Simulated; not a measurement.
# The 1T-BiTeI bilayer (AA) between two gates, part 3 of 3

Aim: screening and gap of the neutral 1T-BiTeI bilayer (AA) between oppositely charged gates.

Plane-wave DFT, PBE-D3(BJ), built-in PAW (the session's first sound run).

So far, gap, the smaller of path and mesh (eV): step 3 (gated layer, displacement field 0) 1.23; step 4 (displacement field 0.543 V/nm) 1.25; step 5 (displacement field 1.09 V/nm) 1.28; step 6 (displacement field 2.17 V/nm) 1.32.

## 7. Gated layer, displacement field 4.34 V/nm

input.yaml reads:

```yaml
crystal:
  lattice:
    - [4.3425180109, 0.0, 0.0]
    - [-2.1712590055, 3.7607309138, 0.0]
    - [0.0, 0.0, 50.4921153473]
  atoms:
    - { symbol: I, position: [0.6666666667, 0.3333333333, 0.3941209407] }
    - { symbol: Bi, position: [0.0, 0.0, 0.4353695959] }
    - { symbol: Te, position: [0.3333333333, 0.6666666667, 0.4696307505] }
    - { symbol: I, position: [0.6666666667, 0.3333333333, 0.5304311398] }
    - { symbol: Bi, position: [0.0, 0.0, 0.5716531411] }
    - { symbol: Te, position: [0.3333333333, 0.6666666667, 0.6058790593] }
  periodic: [true, true, false]
  symmetry: { detect: true }
kpoints:
  mp_grid: { grid: [18, 18, 1] }
  band_path:
    path: [[0, 0, 0], [0.5, 0, 0], [0.33333333, 0.33333333, 0], [0, 0, 0]]
    npoints: 16
hamiltonian:
  xc: pbe
  dispersion: d3bj
scf:
  occupations: { method: fermi_dirac, width: 0.02585 }
  convergence: { dr2_threshold: 1.0e-10 }
output:
  forces: true
  eigenvalues: true
  dos: { projected: true, e_range: [-3, 3], de: 0.01 }
  write_potential: true
  write_density: true
  volumetric_format: npy
  elf: true
external_charges:
  - { charge: 0, barrier: 10, axis: 3, height: 35.092, sigma: 0.25 }
  - { charge: -0.039195, axis: 3, height: 36.592, sigma: 0.5 }
  - { charge: 0, barrier: 10, axis: 3, height: 15.4, sigma: 0.25 }
  - { charge: 0.039195, axis: 3, height: 13.9, sigma: 0.5 }
```

Command:

```bash
dft run input.yaml --threads 4 --pin off --max-ram 6144MiB --backend cpu --events-out ev --progress --plain --runs-dir out
```

Numbers of over 12 decimals in the logs are rounded to 6 here.

The log of the run:

```text
[...]
Crystal: 6 atoms, lattice volume = 824.589 Å³
Basis set: ecut = 420 eV, 16243 PW (Γ), exchange–correlation on 60×60×720 points (8 copies of the dense FFT grid, shifted against one another)
Bands: 58, of which v1, the nominal top of the filled ones, is band 48 counted from 1 (47 counted from 0)
Symmetry: 6 space group operations
[...]
k-points: 37 of 324 (time reversal used)
[...]
--- Band table (eV; the first three rows and the last of 37) ---
  k-point 0: bands = [... 44 lower, -6.1821, -6.0538, -6.0538, -5.6760, -4.1588, -3.9123, -3.5189, -3.5189, ... 6 higher]
  k-point 1: bands = [... 44 lower, -6.1922, -6.0532, -6.0176, -5.5605, -4.0160, -3.8295, -3.4686, -3.4575, ... 6 higher]
  k-point 2: bands = [... 44 lower, -6.2274, -6.0625, -5.7998, -5.5580, -3.8509, -3.6166, -3.3484, -3.3359, ... 6 higher]
  k-point 36: bands = [... 44 lower, -6.7279, -6.5865, -6.5338, -6.1094, -3.1985, -2.6962, -2.4625, -2.2823, ... 6 higher]
[key lines of the parts left out:]
SCF converged after 17 iterations
Free energy (F): -53782.907034 eV
Fermi energy:    -4.811659 eV
```

It took 2.7 min on 4 threads of Arm Neoverse V1, shared host; peak memory 2.6 GiB.

Running mean over a fixed 2.7 Å (it still follows the layers) of the planar mean; beyond a gate it holds the 10 eV model barrier. Electron's electrostatic potential energy less the Fermi level against z:

z (Å), electron's electrostatic potential energy less the Fermi level (eV) and a bar from the least value:
```
        4       12.9 #########################
        6       12.9 #########################
        8       12.9 #########################
       10       12.9 #########################
       12       12.9 #########################
       14       12.9 #########################
       16        6.6 ################
       18        3.6 ############
       20       -0.5 #######
       22       -5.6 
       24        0.0 ########
       26        0.9 #########
       28       -4.7 #
       30       -4.0 ##
       32        2.9 ###########
       34        6.5 ################
       36       14.8 ###########################
       38       16.7 ##############################
       40       16.7 ##############################
       42       16.7 ##############################
       44       16.7 ##############################
       46       16.7 ##############################
```

The gap, the smaller of path and mesh, is 1.367 eV.

## 8. The series together

This step: plane-wave DFT, PBE-D3(BJ), built-in PAW; response to a displacement field between two gates.

The potential behind each gate is read from every run and counted from the uncharged case.

This step gave:

| Property | Result |
| --- | --- |
| electrostatic distance between the gates | 10.48 Å |
| geometric distance between the gates | 22.69 Å |

Electron's potential behind the upper gate less behind the lower, less the value without field. Table of step of the electron's potential energy between the gates by displacement field D/eps0:

| displacement field D/eps0 (V/nm) | step of the electron's potential energy between the gates (eV) |
| --- | --- |
| 0.00 | 0 |
| 0.54 | 0.568 |
| 1.09 | 1.14 |
| 2.17 | 2.27 |
| 4.34 | 4.55 |

The smaller of the gaps on the path and on the k-mesh, counted as 0 under 0.03 eV. Table of gap by displacement field D/eps0:

| displacement field D/eps0 (V/nm) | gap (eV) |
| --- | --- |
| 0.00 | 1.23 |
| 0.54 | 1.25 |
| 1.09 | 1.28 |
| 2.17 | 1.32 |
| 4.34 | 1.37 |

By hand: 4.34 V/nm over the 22.69 Å between the sheets would give 9.85 V in vacuum; the run has 4.55 V, as over 10.48 Å.

## 9. Varying the input

This step: plane-wave DFT, PBE-D3(BJ), built-in PAW, but for the change named below.

A run with a changed input: it repeats the earlier run at 0.543 V/nm with scf.n_extra_bands to 1, hamiltonian.pseudopotentials to kind: paw_fr and magnetization to noncollinear: true, spin_orbit: true.

input.yaml, the sections that differ from step 7:

```yaml
hamiltonian:
  xc: pbe
  dispersion: d3bj
  pseudopotentials: { kind: paw_fr }
scf:
  occupations: { method: fermi_dirac, width: 0.02585 }
  convergence: { dr2_threshold: 1.0e-10 }
  n_extra_bands: 1
output:
  forces: true
  eigenvalues: true
  write_potential: true
  write_density: true
  volumetric_format: npy
external_charges:
  - { charge: 0, barrier: 10, axis: 3, height: 35.092, sigma: 0.25 }
  - { charge: -0.004899, axis: 3, height: 36.592, sigma: 0.5 }
  - { charge: 0, barrier: 10, axis: 3, height: 15.4, sigma: 0.25 }
  - { charge: 0.004899, axis: 3, height: 13.9, sigma: 0.5 }
magnetization:
  noncollinear: true
  spin_orbit: true
# crystal, kpoints: as in step 7
```

The log of the run:

```text
[...]
non-collinear run that drives no moment, with spin-orbit: no starting moment large enough to seed its density (crystal.atoms[].spin), no starting occupations that ask for one, no magnetisation constraint and no magnetic field, so the semilocal B_xc is pinned to zero
Crystal: 6 atoms, lattice volume = 824.589 Å³
Basis set: ecut = 420 eV, 16243 PW (Γ), exchange–correlation on 60×60×720 points (8 copies of the dense FFT grid, shifted against one another)
Bands: 97, of which v1, the nominal top of the filled ones, is band 96 counted from 1 (95 counted from 0)
Symmetry: 6 space group operations + 6 with time reversal
[...]
k-points: 37 of 324 (time reversal used)
Projection manifold: j_resolved (fully-relativistic pseudo-atomic orbitals)
[...]
SCF iter   1: F=—  HF=-53878.140102 eV  |F-HF|=—  |Δ(HF+E_count)|=         —  Δρ=8.24e-3  dr2=1.48e0  dr2_m=0.00e0 (ungated)  ethr=1.54e-3  |M|=0.00e0 ∫|m|=0.00e0 μB  |m|>n=0.0e0 m-floor=0.0e0 τ_xc=0.0e0  β_m=0.30  ⟨swp⟩=1.8  Hψ=28427  notcnv=0
[...]
spin=Noncollinear: Resta preconditioning applied to the charge; magnetization (m_x, m_y, m_z) channels mix plain (no charge-response kernel on spin).
SCF iter   2: F=—  HF=-53877.880389 eV  |F-HF|=—  |Δ(HF+E_count)|=   2.60e-1  Δρ=5.13e-3  dr2=3.33e-1  dr2_m=0.00e0 (ungated)  ethr=1.54e-3  |M|=0.00e0 ∫|m|=0.00e0 μB  |m|>n=0.0e0 m-floor=0.0e0 τ_xc=0.0e0  β_m=0.41  ⟨swp⟩=3.5  Hψ=8700  notcnv=0
[...]
SCF iter  16: F=-53877.845479 eV  HF=-53877.845479 eV  |F-HF|=6.04e-10  |Δ(HF+E_count)|=  4.37e-11  Δρ=5.39e-8  dr2=7.16e-11  dr2_m=0.00e0 (ungated)  ethr=1.00e-12  |M|=0.00e0 ∫|m|=0.00e0 μB  |m|>n=0.0e0 m-floor=0.0e0 τ_xc=0.0e0  ⟨swp⟩=10.3  Hψ=29701  notcnv=0
SCF 1 converged in 16 iterations: F = -53877.845479 eV  dr2 = 7.16e-11
[...]
SCF converged after 16 iterations
Magnetization: |M| = 0.0000 μB,  M = (+0.0000, +0.0000, +0.0000) μB
Absolute magnetization: 0.0000 μB (∫|m|)
  site 0: m = (+0.0000, +0.0000, +0.0000) μB, |m| = 0.0000 μB  (R = 1.34 Å)
  site 1: m = (+0.0000, +0.0000, +0.0000) μB, |m| = 0.0000 μB  (R = 1.26 Å)
  site 2: m = (+0.0000, +0.0000, +0.0000) μB, |m| = 0.0000 μB  (R = 1.26 Å)
  site 3: m = (+0.0000, +0.0000, +0.0000) μB, |m| = 0.0000 μB  (R = 1.34 Å)
  site 4: m = (+0.0000, +0.0000, +0.0000) μB, |m| = 0.0000 μB  (R = 1.26 Å)
  site 5: m = (+0.0000, +0.0000, +0.0000) μB, |m| = 0.0000 μB  (R = 1.26 Å)
Free energy (F): -53877.845479 eV
[...]
Internal energy: -53877.845390 eV  (E = F + TS)
E sigma→0 (E₀):  -53877.845434 eV
Entropy (-TS):   -0.000088 eV (-0.015 meV/atom)
Fermi energy:    -5.150329 eV
[...]
--- Forces (eV/Å), atoms and charges each counted from 1 ---
  atom   1  I     -0.00000000     0.00000000    -0.09233203
  atom   2  Bi    -0.00000000     0.00000000    -0.01376773
  atom   3  Te     0.00000000    -0.00000000     0.12916517
  atom   4  I     -0.00000000     0.00000000    -0.12496556
  atom   5  Bi     0.00000000     0.00000000    -0.00056877
  atom   6  Te     0.00000000    -0.00000000     0.10215339
  external charge   1     0.00000000     0.00000000     0.00092477
  external charge   2     0.00000000     0.00000000    -0.00013299
  external charge   3     0.00000000     0.00000000    -0.00060968
  external charge   4     0.00000000     0.00000000     0.00013294
  max |Σ_I F_I| component, the external charges' with the atoms': 4.82e-7 eV/Å
--- Band table (eV; the first three rows and the last of 37) ---
  k-point 0: bands = [... 92 lower, -5.5714, -5.5714, -5.4972, -5.4972, -4.9662]
  k-point 1: bands = [... 92 lower, -5.7191, -5.7081, -5.4364, -5.2953, -5.0431]
  k-point 2: bands = [... 92 lower, -5.8047, -5.7576, -5.3954, -5.3152, -4.7763]
  k-point 36: bands = [... 92 lower, -6.5358, -6.4360, -5.9454, -5.9359, -3.8385]
```

It took 17 min on 4 threads; peak memory 5.3 GiB.

Numbers from this step:

```
gap along the path                                                                  : 0.2045 eV
smallest direct gap along the path                                                  : 0.2642 eV
gap, the smaller of path and mesh                                                   : 0.2045 eV
potential beyond the upper barrier and gate, less the barrier, from the Fermi level : 4.970 eV
```

The electronic bands at the labelled points (eV, zero at the Fermi level of the run, which the smearing sets inside the gap):

| point | band 93 | band 94 | band 95 | band 96 | band 97 |
| --- | --- | --- | --- | --- | --- |
| Γ | -0.42 | -0.42 | -0.35 | -0.35 | 0.18 |
| halfway | -0.85 | -0.85 | -0.48 | -0.47 | 0.86 |
| M | -1.14 | -1.14 | -0.75 | -0.75 | 1.13 |
| halfway | -1.13 | -1.10 | -0.80 | -0.77 | 1.31 |
| K | -1.39 | -1.29 | -0.80 | -0.79 | 1.31 |
| halfway | -0.89 | -0.84 | -0.46 | -0.46 | 1.04 |
| Γ | -0.42 | -0.42 | -0.35 | -0.35 | 0.18 |

Force by atom:

| atom | x (eV/Å) | y (eV/Å) | z (eV/Å) | size |
| --- | --- | --- | --- | --- |
| I1 | 0.000 | 0.000 | -0.092 | 0.092 |
| Bi2 | 0.000 | 0.000 | -0.014 | 0.014 |
| Te3 | 0.000 | 0.000 | 0.129 | 0.129 |
| I4 | 0.000 | 0.000 | -0.125 | 0.125 |
| Bi5 | 0.000 | 0.000 | -0.001 | 0.001 |
| Te6 | 0.000 | 0.000 | 0.102 | 0.102 |

| quantity | this run | earlier run | difference |
| --- | --- | --- | --- |
| gap along the path (eV) | 0.2045 | 1.253 | -1.0 |
| smallest direct gap along the path (eV) | 0.2642 | 1.415 | -1.2 |
| potential beyond the upper barrier and gate, less the barrier, from the Fermi level (eV) | 4.970 | 4.705 | 0.26 |

What moves beyond 0.01 in its unit (for the dipole 0.5 % and 5e-5 e·Å): smallest direct gap along the path (-1.15 eV), gap along the path (-1.05 eV) and potential beyond the upper barrier and gate, less the barrier, from the Fermi level (+0.265 eV).

## 10. The same run with other settings

Another changed input: it repeats the earlier run at 0.543 V/nm with hamiltonian.pseudopotentials to kind: paw_fr and magnetization to noncollinear: true, spin_orbit: true.

Changes to input.yaml since step 9:

```diff
@@ -26,3 +26,2 @@
   convergence: { dr2_threshold: 1.0e-10 }
-  n_extra_bands: 1
 output:
```

The log of the run:

```text
[...]
Crystal: 6 atoms, lattice volume = 824.589 Å³
Basis set: ecut = 420 eV, 16243 PW (Γ), exchange–correlation on 60×60×720 points (8 copies of the dense FFT grid, shifted against one another)
Bands: 116, of which v1, the nominal top of the filled ones, is band 96 counted from 1 (95 counted from 0)
Symmetry: 6 space group operations + 6 with time reversal
[...]
k-points: 37 of 324 (time reversal used)
Projection manifold: j_resolved (fully-relativistic pseudo-atomic orbitals)
[...]
SCF iter   2: F=—  HF=-53877.871216 eV  |F-HF|=—  |Δ(HF+E_count)|=   2.65e-1  Δρ=4.92e-3  dr2=3.68e-1  dr2_m=0.00e0 (ungated)  ethr=1.54e-3  |M|=0.00e0 ∫|m|=0.00e0 μB  |m|>n=0.0e0 m-floor=0.0e0 τ_xc=0.0e0  β_m=0.71  ⟨swp⟩=3.8  Hψ=7564  notcnv=0  defer=537
[...]
spin=Noncollinear: LDOS preconditioning applied to the charge; magnetization (m_x, m_y, m_z) channels mix plain (no charge-response kernel on spin).
SCF iter   3: F=—  HF=-53877.876298 eV  |F-HF|=—  |Δ(HF+E_count)|=   5.08e-3  Δρ=2.39e-3  dr2=3.88e-1  dr2_m=0.00e0 (ungated)  ethr=3.83e-4  |M|=0.00e0 ∫|m|=0.00e0 μB  |m|>n=0.0e0 m-floor=0.0e0 τ_xc=0.0e0  β_m=0.64  ⟨swp⟩=5.2  Hψ=6996  notcnv=0  defer=558
[...]
SCF iter  16: F=-53877.845479 eV  HF=-53877.845479 eV  |F-HF|=3.71e-10  |Δ(HF+E_count)|=  1.60e-10  Δρ=2.71e-8  dr2=1.74e-11  dr2_m=0.00e0 (ungated)  ethr=1.00e-12  |M|=0.00e0 ∫|m|=0.00e0 μB  |m|>n=0.0e0 m-floor=0.0e0 τ_xc=0.0e0  ⟨swp⟩=38.3  Hψ=39742  notcnv=0
SCF 1 converged in 16 iterations: F = -53877.845479 eV  dr2 = 1.74e-11
[...]
SCF converged after 16 iterations
Magnetization: |M| = 0.0000 μB,  M = (+0.0000, +0.0000, +0.0000) μB
Absolute magnetization: 0.0000 μB (∫|m|)
  site 0: m = (+0.0000, +0.0000, +0.0000) μB, |m| = 0.0000 μB  (R = 1.34 Å)
  site 1: m = (+0.0000, +0.0000, +0.0000) μB, |m| = 0.0000 μB  (R = 1.26 Å)
  site 2: m = (+0.0000, +0.0000, +0.0000) μB, |m| = 0.0000 μB  (R = 1.26 Å)
  site 3: m = (+0.0000, +0.0000, +0.0000) μB, |m| = 0.0000 μB  (R = 1.34 Å)
  site 4: m = (+0.0000, +0.0000, +0.0000) μB, |m| = 0.0000 μB  (R = 1.26 Å)
  site 5: m = (+0.0000, +0.0000, +0.0000) μB, |m| = 0.0000 μB  (R = 1.26 Å)
Free energy (F): -53877.845479 eV
[...]
Internal energy: -53877.845390 eV  (E = F + TS)
E sigma→0 (E₀):  -53877.845434 eV
Entropy (-TS):   -0.000089 eV (-0.015 meV/atom)
Fermi energy:    -5.150439 eV
[...]
--- Forces (eV/Å), atoms and charges each counted from 1 ---
  atom   1  I      0.00000000     0.00000000    -0.09233427
  atom   2  Bi    -0.00000000    -0.00000000    -0.01376428
  atom   3  Te     0.00000000    -0.00000000     0.12916462
  atom   4  I     -0.00000000     0.00000000    -0.12496450
  atom   5  Bi     0.00000000     0.00000000    -0.00057042
  atom   6  Te     0.00000000    -0.00000000     0.10215439
  external charge   1     0.00000000     0.00000000     0.00092476
  external charge   2     0.00000000     0.00000000    -0.00013299
  external charge   3     0.00000000     0.00000000    -0.00060968
  external charge   4     0.00000000     0.00000000     0.00013294
  max |Σ_I F_I| component, the external charges' with the atoms': 5.77e-7 eV/Å
--- Band table (eV; the first three rows and the last of 37) ---
  k-point 0: bands = [... 92 lower, -5.5714, -5.5714, -5.4972, -5.4972, -4.9662, -4.9662, -4.6586, -4.6586, ... 16 higher]
  k-point 1: bands = [... 92 lower, -5.7191, -5.7081, -5.4364, -5.2953, -5.0431, -4.7363, -4.6012, -4.4327, ... 16 higher]
  k-point 2: bands = [... 92 lower, -5.8047, -5.7576, -5.3954, -5.3152, -4.7763, -4.5629, -4.3057, -4.1532, ... 16 higher]
  k-point 36: bands = [... 92 lower, -6.5358, -6.4360, -5.9454, -5.9359, -3.8385, -3.4172, -2.9758, -2.9570, ... 16 higher]
```

Elapsed: 20 min, on 4 threads; peak memory 5.3 GiB.

The electronic bands at the labelled points (eV, zero at the Fermi level of the run, which the smearing sets inside the gap):

| point | band 93 | band 94 | band 95 | band 96 | band 97 | band 98 | band 99 | band 100 |
| --- | --- | --- | --- | --- | --- | --- | --- | --- |
| Γ | -0.42 | -0.42 | -0.35 | -0.35 | 0.18 | 0.18 | 0.49 | 0.49 |
| halfway | -0.85 | -0.85 | -0.48 | -0.47 | 0.86 | 1.02 | 1.46 | 1.54 |
| M | -1.14 | -1.14 | -0.75 | -0.75 | 1.13 | 1.13 | 1.61 | 1.61 |
| halfway | -1.12 | -1.10 | -0.80 | -0.77 | 1.31 | 1.61 | 1.81 | 2.03 |
| K | -1.39 | -1.29 | -0.80 | -0.79 | 1.31 | 1.73 | 2.17 | 2.19 |
| halfway | -0.89 | -0.84 | -0.46 | -0.46 | 1.04 | 1.31 | 1.49 | 1.67 |
| Γ | -0.42 | -0.42 | -0.35 | -0.35 | 0.18 | 0.18 | 0.49 | 0.49 |

Force by atom:

(Unchanged from step 9.)

| quantity | this run | earlier run | difference |
| --- | --- | --- | --- |
| gap along the path (eV) | 0.2045 | 1.253 | -1.0 |
| smallest direct gap along the path (eV) | 0.2642 | 1.415 | -1.2 |
| potential beyond the upper barrier and gate, less the barrier, from the Fermi level (eV) | 4.970 | 4.705 | 0.26 |

What moves beyond 0.01 in its unit (for the dipole 0.5 % and 5e-5 e·Å): smallest direct gap along the path (-1.15 eV), gap along the path (-1.05 eV) and potential beyond the upper barrier and gate, less the barrier, from the Fermi level (+0.265 eV).

## 11. What came out

- gap with uncharged gates: 1.23 eV
- electrostatic distance between the gates: 10.5 Å
- geometric distance between the gates: 22.7 Å
- gap at 4.34 V/nm: 1.37 eV

The gap goes from 1.23 to 1.37 eV at 4.3 V/nm. The layers screen the field: the voltage is that of a vacuum gap 12.2 Å narrower than the real distance. The gates are charged sheets behind model barriers, not atoms. Gaps are the smaller of those on the path and on the mesh; band edges between these points would make them smaller still. Spin-orbit coupling enters in a check alone.

[Logs are printed without paths, hosts, clocks, repeated set-up lines and the standing remarks that a program may print on its own settings, such as how far it seeks lower states.]

[Hosts, paths, dates, database ids (printed as entryN), source tags and the programs' standing remarks are cut or masked in the printed files.]

[Maps of the electrostatic potential energy from the program leave out the sawtooth potential of an applied field or a dipole correction, so their vacuum need not be flat; planar profiles and work functions include it.]
